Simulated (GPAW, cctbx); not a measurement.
# CsNbBr3: deformation density and structure factors from DFT

Question: by how much does bonding change the X-ray structure factors of CsNbBr3, how firmly does DFT give the change, and what does a routine refinement make of it?

The start was made by putting kin elements into a known structure type; the compound need not exist, or be stable, in this form. All numbers below are calculated.

## Step 1: Find the equilibrium geometry

The density hangs on the geometry, so cell and atoms are relaxed first, with the symmetry held. The cutoff is set higher than for the density because stress converges slowly with plane waves.

Settings: GPAW 26.7.0, PBE, 570 eV, 3×2×2 k-points (along the axes of the calculation cell), Fermi–Dirac width 0.05 eV, BFGS to 0.03 eV/Å.

```text
cell
1.0
     0.000000000    0.000000000    6.256000000
     7.591000000    0.000000000    0.000000000
    -3.795500000    6.573998840    0.000000000
Cs Nb Br
2 2 6
Direct
0.250000000 0.666666667 0.333333333
0.750000000 0.333333333 0.666666667
0.500000000 0.000000000 0.000000000
0.000000000 0.000000000 0.000000000
0.750000000 0.317199991 0.158599996
0.250000000 0.158599996 0.841400004
0.750000000 0.841400004 0.682800009
0.250000000 0.682800009 0.841400004
0.750000000 0.841400005 0.158599996
0.250000000 0.158599996 0.317199991
```

```console
$ OMP_NUM_THREADS=1 mpirun -n 4 gpaw python run.py > gpaw.log
```

```text
BFGS:    0      -41.596296        1.254537
BFGS:    1      -41.741798        1.046428
BFGS:    2      -42.129074        0.719758
BFGS:    3      -42.151257        0.827946
...
BFGS:   17      -43.233888        0.145535
BFGS:   18      -43.258520        0.070087
BFGS:   19      -43.264496        0.022191
cell  5.3774 8.5053 8.5053  120.00 90.00 90.00
volume 336.885 A^3, largest force 0.018 eV/A, largest stress 0.11 GPa
```

The cell moved far, while the k-mesh and basis were chosen for the start, so the final shape may be somewhat biased.

After 19 steps the volume has changed by +7.9 % and the energy by -1.668 eV; the largest stress left is 0.11 GPa. It took 6 min on 4 cores of Arm Neoverse V1 (shared host), peak memory 2 GiB.

Relaxed structure: P6_3/mmc (no. 194), a = 8.5053 Å, b = 8.5053 Å, c = 5.3774 Å, α = 90.00°, β = 90.00°, γ = 120.00°.

```
atom  mult.       x       y    z
 Cs1      2     2/3     1/3  1/4
 Nb1      2       0       0  1/2
 Br1      6  0.3245  0.1623  3/4
```

## Step 2: The all-electron density

X-rays see the whole electron density, so the PAW density is rebuilt with its core regions. Subtracting spherical free atoms from the same code cancels the cores and leaves the deformation density Δρ, the part due to bonding.

Settings: PBE, 450 eV, 4×3×3 k-points (along the axes of the calculation cell), Fermi–Dirac width 0.05 eV; primitive cell of 10 atoms.

```console
$ OMP_NUM_THREADS=1 mpirun -n 4 gpaw python run.py > gpaw.log
```

```text
|iter:   1|       0s |  -44.236950 | -0.22 |       |
|iter:   2|       2s |  -43.994220 | -1.61 | -1.22 |
|iter:   3|       5s |  -42.737933 | -1.16 | -1.28 |
...
|iter:  10|      21s |  -42.705753c| -6.02 | -3.47 |
|iter:  11|      23s |  -42.705718c| -6.91 | -3.79 |
|iter:  12|      26s |  -42.705728c| -7.94c| -4.46c|
```

```text
grid (54, 84, 84)  electrons 402.000  moved by bonding 1.887 e
deformation density beyond 0.5 A of the nuclei: max 0.180, min -0.334 e/A^3
atom        x       y       z   Voronoi charge  moment
Cs1    0.2500  0.6667  0.3333      0.196       0.00
Cs2    0.7500  0.3333  0.6667      0.196       0.00
Nb3    0.5000  0.0000  0.0000      0.187       0.00
Nb4    0.0000  0.0000  0.0000      0.187       0.00
Br5    0.7500  0.3245  0.1623     -0.128       0.00
Br6    0.2500  0.1623  0.8377     -0.128       0.00
Br7    0.7500  0.8377  0.6755     -0.128       0.00
Br8    0.2500  0.6755  0.8377     -0.128       0.00
Br9    0.7500  0.8377  0.1623     -0.128       0.00
Br10   0.2500  0.1623  0.3245     -0.128       0.00
mean inner potential of superposed free atoms 13.495 V
total magnetic moment 0.000 muB
```

Deformation density in a plane through the shortest contact of the Nb atom at the origin, in 0.01 e/Å³ (clipped at ±99); x from -1.6 to 4.3 Å, y from 2.4 down to -2.4 Å:

```text
 -1  -1  -1   0   1   2  -1   .   .  -1   2   1   0  -1  -1  -1
 -1  -1  -1   0   1   4   0   .   .   0   4   1   0  -1  -1  -1
  0   0   0   0   1   4   5   0   0   5   4   1   0   0   0   0
  2   2   1  -1  -3  -2   3   5   5   3  -2  -3  -1   1   2   2
  5   5   2   1  -4 -20  -7   4   4  -7 -20  -4   1   2   5   5
 10  11   6   6   . -28  -2   9   9  -2 -28   .   6   6  11  10
 15  15  17   .   .   .  17  15  15  17   .   .   .  17  15  15
  8  10   1 -26   .   7   6  11  11   6   7   . -26   1  10   8
  3   5  -4 -20  -7   2   1   5   5   1   2  -7 -20  -4   5   3
  5   6   3  -1  -3  -1   0   2   2   0  -1  -3  -1   3   6   5
  1   0   5   5   1   0   0   0   0   0   0   1   5   5   0   1
 -5   .  -1   4   2   0  -1  -1  -1  -1   0   2   4  -1   .  -5
  .   .  -1   1   1   0  -1  -1  -1  -1   0   1   1  -1   .   .
```

Atoms in or within 0.15 Å of the plane: Nb (0.0, 0.0), Nb (2.7, 0.0), Br (4.0, -2.4), Br (-1.3, -2.4), Br (1.3, 2.4) Å. Dots mark points within about 0.45 Å of a nucleus; large values next to them are atomic features.

Br gains most (-0.13 e) and Cs loses most (+0.20 e), as electronegativity suggests. Such charges fall far short of formal ones, since overlapping free atoms already put density on their neighbours. Along the shortest contact from the Nb atom at the map's origin, Nb–Nb at 2.69 Å, Δρ is +0.16 e/Å³ at the midpoint and highest, +0.18, 1.98 Å from Nb (points within 0.5 Å of a nucleus left out): a bond charge, the mark of covalency. At the midpoints of other shortest contacts it is +0.02 (Nb–Br, 2.74 Å) e/Å³. Point values carry grid noise of about 0.01 e/Å³. The run needed 12 iterations, 35 s.

## Step 3: From the density to structure factors

The Fourier components of Δρ, added to those of the free atoms, give the static X-ray structure factors; the Mott–Bethe relation turns them into the Fourier components V of the potential that fast electrons feel.

```text
static structure factors of the conventional cell: F in electrons, V (Mott-Bethe) in volts
   h  k  l      d  |F| table  |F| free   |F| DFT   change   |V| free  |V| DFT  change %
   1  0  0  7.3658    66.155    66.020    66.210    0.191     1.996    1.855     -7.1
   1  0  1  4.3432    34.397    34.461    34.280   -0.180     1.027    1.073      4.5
   1  1  0  4.2526   109.385   109.401   109.077   -0.324     3.218    3.298      2.5
   2  0  0  3.6829    68.996    69.062    69.398    0.337     1.588    1.526     -3.9
   2  0  1  3.0386   232.455   232.556   232.992    0.437     5.530    5.475     -1.0
   2  1  0  2.7840    39.012    38.981    38.942   -0.038     1.005    1.009      0.4
   0  0  2  2.6887   193.951   194.138   195.217    1.079     4.314    4.208     -2.5
   1  0  2  2.5257    75.647    75.602    74.863   -0.739     1.708    1.772      3.8
   2  1  1  2.4723    21.974    21.976    22.015    0.039     0.431    0.428     -0.8
   3  0  0  2.4553    95.994    95.956    96.078    0.123     2.097    2.087     -0.5
   1  1  2  2.2726    30.869    30.786    30.228   -0.558     0.754    0.793      5.2
   3  0  1  2.2335    17.658    17.668    17.677    0.009     0.371    0.371     -0.2
   2  0  2  2.1716   182.672   182.688   182.075   -0.612     3.784    3.824      1.0
   2  2  0  2.1263   300.464   300.547   300.461   -0.086     6.123    6.128      0.1
```

The largest X-ray change is +1.08 e on 002, 0.6 % of |F|. For electrons V goes as (Z − F)/g², so a change of F counts against Z − F, which is small at low angle and wherever the atoms' terms cancel: |V| of 100 moves by -7.1 % (2.00 to 1.85 V) against +0.3 % in |F|. The last three rows still change by up to 0.61 e; the table stops while the angles are still low. The tabulated Hartree–Fock atoms differ from the free DFT atoms by up to 0.19 e, so the choice of reference atom matters too.

## Step 4: Convergence

Cutoff and k-mesh: one is changed at a time, to find what the result needs.

| run | ΔF 002 (e) | ΔF 102 (e) | ΔF 112 (e) | q(Br) (e) | moved (e) | time |
| --- | --- | --- | --- | --- | --- | --- |
| 450 eV 4×3×3 | +1.079 | -0.739 | -0.558 | -0.128 | 1.887 | 35 s |
| 250 eV 4×3×3 | +1.086 | -0.747 | -0.565 | -0.127 | 1.889 | 14 s |
| 350 eV 4×3×3 | +1.080 | -0.740 | -0.559 | -0.128 | 1.883 | 25 s |
| 750 eV 4×3×3 | +1.081 | -0.740 | -0.558 | -0.128 | 1.899 | 71 s |
| 450 eV 2×1×1 | +1.048 | -0.737 | -0.569 | -0.131 | 1.917 | 16 s |
| 450 eV 3×2×2 | +1.113 | -0.744 | -0.552 | -0.129 | 1.899 | 19 s |

Within 0.02 e of the base on all three: 250 eV 4×3×3, 350 eV 4×3×3 and 750 eV 4×3×3. The largest error, 0.034 e, comes with 450 eV 3×2×2. The run marked unsound (smearing far too wide) gave no density. Times are from shared hosts.

## Step 5: Refining ordinary atoms against data with bonding

Routine crystallography fits spherical atoms. To see the bias, intensities are simulated from tabulated atoms plus the DFT change ΔF, so that bonding alone can misfit (21564 reflections of the full sphere, merged to the counts below, to 0.4 Å, 1.5 % proportional noise plus counting noise, assumed isotropic U as listed, Δρ smeared by the mean U) and refined with cctbx over different ranges.

| range | data | R1 | GooF | U Cs1 (true 0.0079) | U Nb1 (true 0.0089) | U Br1 (true 0.0094) | largest shift (Å) | Δρ max, min (e/Å³) |
| --- | --- | --- | --- | --- | --- | --- | --- | --- |
| all data | 1083 | 0.0054 | 0.98 | 0.0079 | 0.0089 | 0.0094 | 0.0000 | 0.38, -0.38 |
| low resolution, d > 0.84 | 136 | 0.0034 | 1.11 | 0.0078 | 0.0088 | 0.0093 | 0.0001 | 0.16, -0.17 |
| high order, d < 0.75 | 896 | 0.0067 | 0.95 | 0.0079 | 0.0089 | 0.0094 | 0.0001 | 0.27, -0.28 |
| occupancies free, d > 0.7 | 224 | 0.0034 | 1.05 | 0.0079 | 0.0088 | 0.0093 | 0.0000 | 0.22, -0.19 |

With all data GooF is 0.98, so at this noise the bonding hardly shows; the top residual peak lies 1.34 Å from Nb and 1.34 Å from Nb, between them. No U is off by more than 3 s.u. at low resolution. With Cs1 held at 1 and the scale free, the other occupancies refine to Nb1 0.998(0.001) and Br1 0.999(0.001), within three s.u. of full.

## Step 6: Answer

Bonding moves 1.89 e in the primitive cell of CsNbBr3 and changes the structure factors of the conventional cell in the table above by at most 1.08 e (002, 0.6 %), and among reflections above 2 % of the strongest by up to 1.8 % (112). The shortest bond, Nb–Nb, has Δρ = +0.16 e/Å³ at its midpoint, a covalent bond charge. Within 0.02 e of the base on all three: 250 eV 4×3×3, 350 eV 4×3×3 and 750 eV 4×3×3. The largest error, 0.034 e, comes with 450 eV 3×2×2. With all data GooF is 0.98, so at this noise the bonding hardly shows. Limits: static density, frozen cores, no spin–orbit coupling.

[Outputs are excerpts: Python notices, other lines and further rows are left out; steps that failed or that the build refused (PBEsol, TPSS) are not shown.]

[Logs are printed without paths, hosts, clocks, repeated set-up lines and the standing remarks that a program may print on its own settings, such as how far it seeks lower states.]
